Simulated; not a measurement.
# CdInCl3 (model cell, started as cubic perovskite with Cd in the octahedra): phonon inputs changed

Wanted: the effect of changed and faulty phonon settings on CdInCl3 (model cell, started as cubic perovskite with Cd in the octahedra).

Main program and level: unnamed code; DFT PBEsol, scalar-relativistic, plane waves, PAW; PAW set soft_1.

The structure was built from a prototype and need not be the compound's stable phase.

**1. Set-up**

It takes space group Pm-3m (No. 221, cubic). The conventional cell has a = 5.124 Å, b = 5.124 Å, c = 5.124 Å, α = 90.00°, β = 90.00°, γ = 90.00°. Nearest to In lie 12 Cl at 3.62 Å. Nearest to Cd lie 6 Cl at 2.56 Å. Nearest to Cl lie 2 Cd at 2.56 Å. Farther neighbours and most contacts between anions are not listed.

**2. Zone-centre response**

The cell comes from relaxations at this level that are not shown. The zone centre comes first: it holds the modes that light can see, as far as symmetry allows. The response to a homogeneous field gives the Born charges and the dielectric tensor.

input.yaml reads:

```yaml
crystal:
  lattice:
    - [5.1238010624, 0.0, 0.0]
    - [0.0, 5.1238010624, 0.0]
    - [0.0, 0.0, 5.1238010624]
  atoms:
    - { symbol: In, position: [0.0, 0.0, 0.0] }
    - { symbol: Cd, position: [0.5, 0.5, 0.5] }
    - { symbol: Cl, position: [0.5, 0.5, 0.0] }
    - { symbol: Cl, position: [0.5, 0.0, 0.5] }
    - { symbol: Cl, position: [0.0, 0.5, 0.5] }
kpoints:
  mp_grid: { grid: [6, 6, 6] }
hamiltonian:
  xc: pbesol
  pseudopotentials: { kind: paw, paw: { folder: soft_1 }, xc_functional: pbe }
scf:
  occupations: { method: fixed }
output:
  eigenvalues: true
phonons:
  method: dfpt
  dielectric: true
  rigid_motions: translations
```

Run with:

```bash
$ dft run input.yaml --threads 4 --pin off --max-ram 16384MiB --backend cpu --events-out ev --progress --plain --runs-dir out
```

Numbers of over 12 decimals in the logs are rounded to 6 here.

The program printed:

```text
Engine: dft, aarch64-unknown-linux-gnu
Pseudopotentials: kind: paw
Pseudopotential: In, paw, valence charge 13, recommended cutoff 420 eV (normal), soft_1/In.paw
Pseudopotential: Cd, paw, valence charge 20, recommended cutoff 420 eV (normal), soft_1/Cd.paw
Pseudopotential: Cl, paw, valence charge 7, recommended cutoff 420 eV (normal), soft_1/Cl.paw
Functional definition: PBEsol
  exchange = pbesol_x
  correlation = pbesol_c
Crystal: 5 atoms, lattice volume = 134.517 Å³
Basis set: ecut = 420 eV, 2601 PW (Γ), exchange–correlation on 72×72×72 points (8 copies of the dense FFT grid, shifted against one another)
Bands: 33, of which v1, the nominal top of the filled ones, is band 27 counted from 1 (26 counted from 0)
Symmetry: 48 space group operations
k-points: 80 of 216 (irreducible under 2 space group operations, time reversal used)
Non-local potential: In, projectors of the file, l = 0: 2, l = 1: 2, l = 2: 2, l = 3: 1
Non-local potential: Cd, projectors of the file, l = 0: 3, l = 1: 2, l = 2: 2, l = 3: 1
Non-local potential: Cl, projectors of the file, l = 0: 2, l = 1: 2, l = 2: 1
PAW form: soft (Blöchl's): semilocal exchange-correlation on the pseudo side does not see the compensation charge
PAW frozen core: In, regenerated for the run's functional, and the local potential with it (the file was generated under x = pbe(κ = 0.804, μ = 0.219515), c = pbe(β = 0.066725))
PAW frozen core: Cd, regenerated for the run's functional, and the local potential with it (the file was generated under x = pbe(κ = 0.804, μ = 0.219515), c = pbe(β = 0.066725))
PAW frozen core: Cl, regenerated for the run's functional, and the local potential with it (the file was generated under x = pbe(κ = 0.804, μ = 0.219515), c = pbe(β = 0.066725))
PAW one-centre angular grid: In, 590 points (default); XC on 64 Gauss nodes
PAW one-centre angular grid: Cd, 590 points (default); XC on 64 Gauss nodes
PAW one-centre angular grid: Cl, 110 points (default); XC on 64 Gauss nodes
Initial density: superposition of atomic densities (chi_scale 0.1, normalization cell, long waves kept (reshape's long-wave potential 0.01 eV rms))
Initial wavefunctions: pseudopotential atomic-orbital guess
Functional: x = pbesol(κ = 0.804, μ = 0.123457), c = pbesol(β = 0.046)
SCF iter   1: F=—  HF=-16897.999292 eV  |F-HF|=—  |Δ(HF+E_count)|=         —  Δρ=5.12e-2  dr2=3.92e0  ethr=3.10e-3  ⟨swp⟩=4.9  Hψ=9283  notcnv=0  defer=260
preconditioner: auto → Resta (q_TF=auto, 2.343 Å⁻¹)  ε∞=3.7  [insulator: Δε(μ)=1.014 eV  Ē_g=13.207 eV  n_scr=26 (ndim 8)  ℏωp=21.7 eV  f_vac=0.015  ε∞_Penn≈3.7]
SCF iter   2: F=—  HF=-16896.565127 eV  |F-HF|=—  |Δ(HF+E_count)|=    1.43e0  Δρ=1.33e-2  dr2=2.53e-1  ethr=3.10e-3  ⟨swp⟩=3.0  Hψ=5943  notcnv=0  defer=266
SCF iter   3: F=—  HF=-16896.486445 eV  |F-HF|=—  |Δ(HF+E_count)|=   7.87e-2  Δρ=5.45e-3  dr2=3.43e-2  ethr=4.68e-4  ⟨swp⟩=3.0  Hψ=4450  notcnv=0  defer=303
SCF iter   4: F=—  HF=-16896.479002 eV  |F-HF|=—  |Δ(HF+E_count)|=   7.44e-3  Δρ=9.61e-4  dr2=1.62e-3  ethr=6.34e-5  ⟨swp⟩=3.2  Hψ=4950  notcnv=0  defer=309
SCF iter   5: F=—  HF=-16896.479110 eV  |F-HF|=—  |Δ(HF+E_count)|=   1.07e-4  Δρ=3.32e-4  dr2=1.37e-4  ethr=3.00e-6  ⟨swp⟩=2.5  Hψ=4343  notcnv=0  defer=309
SCF iter   6: F=—  HF=-16896.479204 eV  |F-HF|=—  |Δ(HF+E_count)|=   9.44e-5  Δρ=7.48e-5  dr2=9.13e-6  ethr=2.54e-7  ⟨swp⟩=2.0  Hψ=3973  notcnv=0  defer=309
SCF iter   7: F=—  HF=-16896.479210 eV  |F-HF|=—  |Δ(HF+E_count)|=   6.40e-6  Δρ=2.35e-5  dr2=8.93e-7  ethr=1.69e-8  ⟨swp⟩=2.0  Hψ=4321  notcnv=0  defer=220
SCF iter   8: F=—  HF=-16896.479211 eV  |F-HF|=—  |Δ(HF+E_count)|=   9.63e-7  Δρ=5.37e-6  dr2=7.53e-8  ethr=1.65e-9  ⟨swp⟩=2.0  Hψ=4076  notcnv=0  defer=162
SCF iter   9: F=—  HF=-16896.479211 eV  |F-HF|=—  |Δ(HF+E_count)|=   1.23e-7  Δρ=1.03e-6  dr2=1.70e-9  ethr=1.39e-10  ⟨swp⟩=2.1  Hψ=4255  notcnv=0  defer=162
SCF iter  10: F=-16896.479211 eV  HF=-16896.479211 eV  |F-HF|=9.09e-11  |Δ(HF+E_count)|=   2.00e-9  Δρ=2.87e-7  dr2=8.69e-11  ethr=1.00e-12  ⟨swp⟩=15.2  Hψ=20426  notcnv=0
SCF 1 converged in 10 iterations: F = -16896.479211 eV  dr2 = 8.69e-11
  greatest PAW one-centre occupation: 1.000 electrons in one spin orbital (limit 2), on the Cd atom at site 1 (counted from 0), in its partial waves of l = 0
DFPT response loops at Γ: preconditioner auto → Resta (q_TF=auto, 2.343 Å⁻¹)  ε∞=5.8 (no band partly filled); β = 1.00, the filter's whole step (`scf.mixing.beta` (0.50) is not read by the response loops at its default; to damp them type it under 1.00, their step now; it binds the ground state too); Broyden in place of MSR1
── the response to a field inside a basis, on 6×6×6 k-points: an SCF that follows is theirs, and a resumed run solves both again ──
Bands: 28, of which v1, the nominal top of the filled ones, is band 27 counted from 1 (26 counted from 0)
k-points: 10 of 216
Initial density: handed on by an earlier stage of this run
Initial wavefunctions: pseudopotential atomic-orbital guess (no wavefunctions were taken with the density)
Eigensolver: Dense (10 Hₖ)
SCF iter   1: F=—  HF=-16896.443989 eV  |F-HF|=—  |Δ(HF+E_count)|=         —  Δρ=2.00e-4  dr2=9.50e-6  ethr=1.00e-1
preconditioner: auto → Resta (q_TF=auto, 2.343 Å⁻¹)  ε∞=5.2  [insulator: Δε(μ)=2.368 eV  Ē_g=10.647 eV  n_scr=26 (ndim 8)  ℏωp=21.7 eV  f_vac=0.033  ε∞_Penn≈5.2]
SCF iter   2: F=—  HF=-16896.443997 eV  |F-HF|=—  |Δ(HF+E_count)|=   7.40e-6  Δρ=1.05e-4  dr2=2.72e-6  ethr=1.76e-8
SCF iter   3: F=-16896.444000 eV  HF=-16896.444000 eV  |F-HF|=1.75e-9  |Δ(HF+E_count)|=   3.29e-6  Δρ=1.01e-5  dr2=6.18e-8  ethr=5.04e-9
SCF 1 converged in 3 iterations: F = -16896.444000 eV  dr2 = 6.18e-8
DFPT response loops at Γ: preconditioner auto → Resta (q_TF=auto, 2.343 Å⁻¹)  ε∞=5.0 (no band partly filled); β = 1.00, the filter's whole step (`scf.mixing.beta` (0.50) is not read by the response loops at its default; to damp them type it under 1.00, their step now; it binds the ground state too); Broyden in place of MSR1
SCF converged after 10 iterations
Free energy (F): -16896.479211 eV
Harris-Foulkes:  -16896.479211 eV  (|F-HF|=9.09e-11)
Internal energy: -16896.479211 eV  (E = F + TS)
E sigma→0 (E₀):  -16896.479211 eV
Fermi energy:    3.915981 eV
--- Per-component energies (eV) ---
  E_band       = -666.048755
  E_kinetic    = 1109.343915
  E_local      = -6364.348484  (includes V_loc(G=0)·N_el)
  E_nonlocal   = 548.715003
  E_hartree    = 2753.443058
  E_xc         = -616.019400
  E_vxc        = -632.291148  (∫ρ·V_xc dr)
  E_paw        = -10087.037413  (= ΣΔE_a)
  E_vpaw       = -834.354583  (= ΣTr[D̂ρ^β])
  E_aug_tail   = 0.000832  (compensation charges beyond the density's cutoff)
  E_ewald      = -4241.389884
  E_core_change = 0.813161  (= ΣΔE_core)
  E_smearing   = -0.000000  (= −TS)
  E_closure    = 0.000000  (closes the sum)
  Σ components = -16896.479211   (vs F -16896.479211, Δ=0.00e0)
--- Band table (eV; the first three rows and the last of 80) ---
  k-point 0: bands = [... 23 lower, 2.8508, 2.9131, 2.9131, 2.9131, 5.7042, 9.7165, 9.7165, 9.7165, ... 2 higher]
  k-point 1: bands = [... 23 lower, 2.8115, 2.9085, 2.9085, 3.0922, 6.2750, 8.9593, 9.4883, 9.4883, ... 2 higher]
  k-point 2: bands = [... 23 lower, 2.7237, 2.9376, 2.9376, 3.5544, 7.5691, 7.9360, 9.1346, 9.1346, ... 2 higher]
  k-point 79: bands = [... 23 lower, 3.5251, 3.5251, 3.9160, 3.9160, 9.4618, 9.4618, 9.4618, 10.0811, ... 2 higher]
--- Phonons (Γ-DFPT): 4 representative perturbations + reference, on 80 of 216 k-points (Σ response iterations 12) ---
  k mesh reduced under 2 symmetry operations, with k and −k counted as one. Each operation leaves every solved perturbation unchanged. A smaller set is not considered because the run solves the response to a homogeneous field
  ASR residual: 1.543e-4 → 0.000e0 eV/Å²; symmetrization residual: 2.007e-5 eV/Å²
  ASR residual per site (eV/Å²): 1.54e-4 9.58e-5 5.76e-5 5.76e-5 5.76e-5
  Γ frequencies (cm⁻¹): -56.45 -56.45 -56.45 0.00 0.00 0.00 36.14 36.14 36.14 53.22 53.22 53.22 265.25 265.25 265.25
  ε∞ (high-frequency dielectric tensor):
        4.407044    -0.000000     0.000000
       -0.000000     4.407044     0.000000
        0.000000     0.000000     4.407044
  softest optical mode at Γ: -56.45 cm⁻¹; the repairs (sum rule, projections) moved no ω² at Γ by more than (1.66 cm⁻¹)²
  Born effective charges Z* (e; rows j = field, columns β = displacement):
    site 0:
         1.96547    0.00000    0.00000
        -0.00000    1.96547   -0.00000
         0.00000    0.00000    1.96547
    site 1:
         2.69025   -0.00000    0.00000
         0.00000    2.69025   -0.00000
        -0.00000    0.00000    2.69025
    site 2:
        -1.24861    0.00000    0.00000
        -0.00000   -1.24861   -0.00000
         0.00000    0.00000   -2.15850
    site 3:
        -1.24861    0.00000    0.00000
         0.00000   -2.15850   -0.00000
         0.00000    0.00000   -1.24861
    site 4:
        -2.15850   -0.00000    0.00000
        -0.00000   -1.24861    0.00000
        -0.00000    0.00000   -1.24861
  Z* charge neutrality: 1.842e-3 e pre-enforcement
  solved inside a basis spanned on kpoints, on 6×6×6 k-points, its susceptibility summed on 10×10×10: ε∞ is read to err by 1.1e-2, Z* by 2.3e-2 e (field_mesh: kpoints solves on kpoints); Z* is corrected for what the basis lacks
  optical modes at Γ without the LO–TO term, one row a degenerate level:
      ω (cm⁻¹)  modes    IR ((D/Å)²/amu)
        -56.45      3             9.8438
         36.14      3             0.0000
         53.22      3             2.5638
        265.25      3             9.5612
  optical modes at Γ + LO–TO along q̂ = [1.0000, 0.0000, 0.0000]:
      ω (cm⁻¹)  modes    IR ((D/Å)²/amu)
        -56.45      2             6.5626
         31.38      1             0.1757
         36.14      3             0.0000
         53.22      2             1.7092
        105.57      1             2.6409
        265.25      2             6.3741
        290.21      1             4.5063
  optical modes at Γ + LO–TO along q̂ = [0.0000, 1.0000, 0.0000]:
      ω (cm⁻¹)  modes    IR ((D/Å)²/amu)
        -56.45      2             6.5626
         31.38      1             0.1757
         36.14      3             0.0000
         53.22      2             1.7092
        105.57      1             2.6409
        265.25      2             6.3741
        290.21      1             4.5063
  optical modes at Γ + LO–TO along q̂ = [0.0000, 0.0000, 1.0000]:
      ω (cm⁻¹)  modes    IR ((D/Å)²/amu)
        -56.45      2             6.5626
         31.38      1             0.1757
         36.14      3             0.0000
         53.22      2             1.7092
        105.57      1             2.6409
        265.25      2             6.3741
        290.21      1             4.5063
```

It took 60 s on 4 threads of Arm Neoverse V2, shared host; peak memory 1.6 GiB.

Numbers from this step:

```
gap on the k-mesh                                       : 1.788 eV
volume per atom                                         : 26.90 Å³
sum-rule residual before enforcement                    : 1.54e-4 eV/Å²
miss of the charge sum rule                             : 0.001842 e
estimated error of the dielectric tensor                : 0.01148
estimated error of the Born charges                     : 0.02271 e
point group                                             : m-3m
highest optical mode at the zone centre (no LO-TO term) : 265.2 cm⁻¹
lowest optical zone-centre mode                         : -56.45 cm⁻¹
mean high-frequency dielectric constant                 : 4.407
largest Born charge (third of the trace)                : 2.690 e
top of the zone-centre spectrum with the field          : 290.2 cm⁻¹
```

Without the LO-TO term. Patterns of degenerate modes are one choice out of their space. Modes at Γ, with each element's share of the kinetic energy (negative means imaginary):

| mode | frequency (cm⁻¹) | symmetry | In % | Cd % | Cl % |
| --- | --- | --- | --- | --- | --- |
| 1 | -56.5 | T1u | 48 | 0 | 52 |
| 2 | -56.5 | T1u | 48 | 0 | 52 |
| 3 | -56.5 | T1u | 48 | 0 | 52 |
| 4 | 0.0 | acoustic | 34 | 34 | 32 |
| 5 | 0.0 | acoustic | 34 | 34 | 32 |
| 6 | 0.0 | acoustic | 34 | 34 | 32 |
| 7 | 36.1 | T2u | 0 | 0 | 100 |
| 8 | 36.1 | T2u | 0 | 0 | 100 |
| 9 | 36.1 | T2u | 0 | 0 | 100 |
| 10 | 53.2 | T1u | 18 | 53 | 29 |
| 11 | 53.2 | T1u | 18 | 53 | 29 |
| 12 | 53.2 | T1u | 18 | 53 | 29 |
| 13 | 265.2 | T1u | 0 | 13 | 87 |
| 14 | 265.2 | T1u | 0 | 13 | 87 |
| 15 | 265.2 | T1u | 0 | 13 | 87 |

Displacements in mode 1 (-56.5 cm⁻¹), the largest set to 1:
```
In1 -0.16  0.12  0.77
Cd2  0.01 -0.01 -0.06
Cl3  0.21 -0.15 -0.31
Cl4  0.21 -0.05 -1.00
Cl5  0.06 -0.15 -1.00
```

Displacements in mode 13 (265.2 cm⁻¹), the largest set to 1:
```
In1 -0.01  0.00  0.00
Cd2 -0.22  0.00  0.00
Cl3 -0.14  0.00  0.00
Cl4 -0.14  0.00  0.00
Cl5  1.00  0.00  0.00
```

Before it was imposed, the acoustic sum rule was missed by 1.5e-4 eV/Å² and the charge sum rule by 0.0018 e. Small misses are needed for a sound result but don't prove that mesh and cutoff are converged. The lowest optical mode is imaginary, 56.5i cm⁻¹, so the energy falls along it.

**3. Phonons on a q mesh**

Stability and thermal properties need the whole zone. Linear response on a 2×2×2 q mesh gives force constants as far as a supercell of that size would, and the tensors from the zone-centre run are typed in so that the long-range dipole term is interpolated apart.

input.yaml, the sections that differ from step 2:

```yaml
phonons:
  method: dfpt
  qmesh: [2, 2, 2]
  temperatures: { t_max: 1000, t_step: 50 }
  qpath:
    path:
      - [[0.0, 0.0, 0.0], [0.0, 0.5, 0.0], [0.5, 0.5, 0.0], [0.0, 0.0, 0.0], [0.5, 0.5, 0.5], [0.0, 0.5, 0.0]]
      - [[0.5, 0.5, 0.5], [0.5, 0.5, 0.0]]
    npoints: 10
  non_analytic_term:
    high_frequency_dielectric_tensor: [[4.407, 0.0, 0.0], [0.0, 4.407, 0.0], [0.0, 0.0, 4.407]]
    born_effective_charges:
      - { species: In, tensor: [[1.9655, 0.0, 0.0], [0.0, 1.9655, 0.0], [0.0, 0.0, 1.9655]] }
      - { species: Cd, tensor: [[2.6902, 0.0, 0.0], [0.0, 2.6902, 0.0], [0.0, 0.0, 2.6902]] }
      - { species: Cl, tensor: [[-1.2486, 0.0, 0.0], [0.0, -1.2486, 0.0], [0.0, 0.0, -2.1585]] }
      - { species: Cl, tensor: [[-1.2486, 0.0, 0.0], [0.0, -2.1585, 0.0], [0.0, 0.0, -1.2486]] }
      - { species: Cl, tensor: [[-2.1585, 0.0, 0.0], [0.0, -1.2486, 0.0], [0.0, 0.0, -1.2486]] }
    source: "zone-centre run at this cell"
# crystal, kpoints, hamiltonian, scf, output: as in step 2
```

The program printed:

```text
[...]
Crystal: 5 atoms, lattice volume = 134.517 Å³
Basis set: ecut = 420 eV, 2601 PW (Γ), exchange–correlation on 72×72×72 points (8 copies of the dense FFT grid, shifted against one another)
Bands: 33, of which v1, the nominal top of the filled ones, is band 27 counted from 1 (26 counted from 0)
Symmetry: 48 space group operations
k-points: 20 of 216
[...]
SCF iter   1: F=—  HF=-16897.999296 eV  |F-HF|=—  |Δ(HF+E_count)|=         —  Δρ=5.12e-2  dr2=3.92e0  ethr=3.10e-3  ⟨swp⟩=4.8  Hψ=2312  notcnv=0  defer=63
[...]
SCF iter  12: F=-16896.479211 eV  HF=-16896.479211 eV  |F-HF|=0.00e0  |Δ(HF+E_count)|=  1.46e-11  Δρ=1.54e-8  dr2=1.59e-13  ethr=1.00e-12  ⟨swp⟩=6.0  Hψ=2896  notcnv=0
SCF 1 converged in 12 iterations: F = -16896.479211 eV  dr2 = 1.59e-13
[...]
NSCF: frozen V_eff on 20 k-points
[...]
DFPT response loops at q = (0, 0, 0) (fractional): preconditioner auto → Resta (q_TF=auto, 2.343 Å⁻¹)  ε∞=5.8 (no band partly filled); β = 1.00, the filter's whole step (`scf.mixing.beta` (0.50) is not read by the response loops at its default; to damp them type it under 1.00, their step now; it binds the ground state too); Broyden in place of MSR1
[...]
SCF converged after 12 iterations
Free energy (F): -16896.479211 eV
[...]
Internal energy: -16896.479211 eV  (E = F + TS)
E sigma→0 (E₀):  -16896.479211 eV
Fermi energy:    3.915982 eV
[...]
--- Band table (eV; the first three rows and the last of 20) ---
  k-point 0: bands = [... 23 lower, 2.8508, 2.9131, 2.9131, 2.9131, 5.7042, 9.7165, 9.7165, 9.7165, ... 2 higher]
  k-point 1: bands = [... 23 lower, 2.8115, 2.9085, 2.9085, 3.0922, 6.2750, 8.9593, 9.4883, 9.4883, ... 2 higher]
  k-point 2: bands = [... 23 lower, 2.7237, 2.9376, 2.9376, 3.5544, 7.5691, 7.9360, 9.1346, 9.1346, ... 2 higher]
  k-point 19: bands = [... 23 lower, 3.5251, 3.5251, 3.9160, 3.9160, 9.4618, 9.4618, 9.4618, 10.0811, ... 2 higher]
--- Phonons (Γ-DFPT): 4 representative perturbations + reference (Σ response iterations 12) ---
  ASR residual: 3.156e-5 → 0.000e0 eV/Å²; symmetrization residual: 1.941e-5 eV/Å²
  ASR residual per site (eV/Å²): 1.62e-5 3.16e-5 1.78e-5 1.78e-5 1.78e-5
[...]
--- Phonons (arbitrary-q DFPT): 4 irreducible q on the 2×2×2 mesh ---
  q = [0.0000, 0.0000, 0.0000] (star 1, of the zone-centre solve; hermiticity 5.05e-6, symmetrization 6.38e-12): -56.45 -56.45 -56.45 -0.00 0.00 0.00 36.14 36.14 36.14 53.22 53.22 53.22 265.25 265.25 265.25
  q = [0.0000, 0.0000, -0.5000] (star 3, 9 solved perturbations in 504 linear systems a pass and spin channel, the states on 64 of 216 k-point pairs; hermiticity 2.74e-6, symmetrization 1.76e-7): -41.23 -41.23 22.40 22.40 42.61 43.25 51.03 51.03 53.23 53.23 94.69 139.68 265.23 265.54 265.54
[...]
sum rule: each row above includes the acoustic sum rule's correction from the zone centre's row sums; it moved no ω² by more than (0.37 cm⁻¹)²
  mesh force constants: q→R imaginary residual 4.87e-18; ASR residual 3.156e-5 → 0.000e0 eV/Å²; symmetrization residual 1.066e-14 eV/Å²
  interpolated dispersion: 63 rows × 15 modes
  density of states and harmonic sums: on the 12×12×12 q-mesh, interpolated from the force constants of a 2×2×2 supercell (with the dipole–dipole term of supplied tensors)
  largest difference from the sums on the solved wave vectors: F 1.25e-1 eV, S 1.66e-4 and C_V 4.83e-5 eV/K
  zero-point energy: 0.083060 eV/cell   skipped modes (ω ≤ 0): 350, of them read as no rigid motion or as one in doubt: 347 (4.233e0 modes/cell left out, lowest -71.70 cm⁻¹)   left out of the sums: 2.82e-1 of the cell's modes: C_V's classical limit lies that fraction below 3 k_B per atom; for a crystal, a wire or a layer, F and S can be off by more, and a phonons.interpolated_qmesh denser along its periods is the remedy for the sampling
```

Run time: 2.2 min. Hardware: 4 threads; peak memory 1.1 GiB; 8.5 min of CPU time.

Numbers from this step:

```yaml
sum_rule_residual_before_enforcement: 3.16e-5 eV/Å²
lowest_frequency_on_the_path: -71.70 cm⁻¹
highest_frequency_on_the_path_or_at_a_solved_wavevector: 312.9 cm⁻¹
lowest_mode_on_the_q_mesh_acoustic_modes_at_gamma_apart: -71.7 cm⁻¹
```

Frequencies (cm⁻¹) solved at each irreducible wavevector; negative means imaginary. Frequencies by wavevector, by row:

| q in reciprocal lattice units | star | mode 1 | mode 2 | mode 3 | mode 4 | mode 13 | mode 14 | mode 15 |
| --- | --- | --- | --- | --- | --- | --- | --- | --- |
| 0 0 0 | 1 | -56.5 | -56.5 | -56.5 | 0 | 265.2 | 265.2 | 265.2 |
| 0 0 -0.5 | 3 | -41.2 | -41.2 | 22.4 | 22.4 | 265.2 | 265.5 | 265.5 |
| 0 -0.5 -0.5 | 3 | -71.7 | -46.8 | -46.8 | -28 | 169 | 265.8 | 293.8 |
| -0.5 -0.5 -0.5 | 1 | -71.4 | -71.4 | -71.4 | -42.9 | 168.3 | 168.3 | 312.9 |

Symmetry leaves 4 wavevectors to solve. The lowest mode among them, the acoustic zeros apart, lies at q = (0, -0.5, -0.5) and is imaginary, 71.7i cm⁻¹, so the energy falls along it.

(Part 1 of 2 ends here.)

[Logs are printed without paths, hosts, clocks, repeated set-up lines and the standing remarks that a program may print on its own settings, such as how far it seeks lower states.]

[Hosts, paths, dates, database ids (printed as entryN), source tags and the programs' standing remarks are cut or masked in the printed files.]
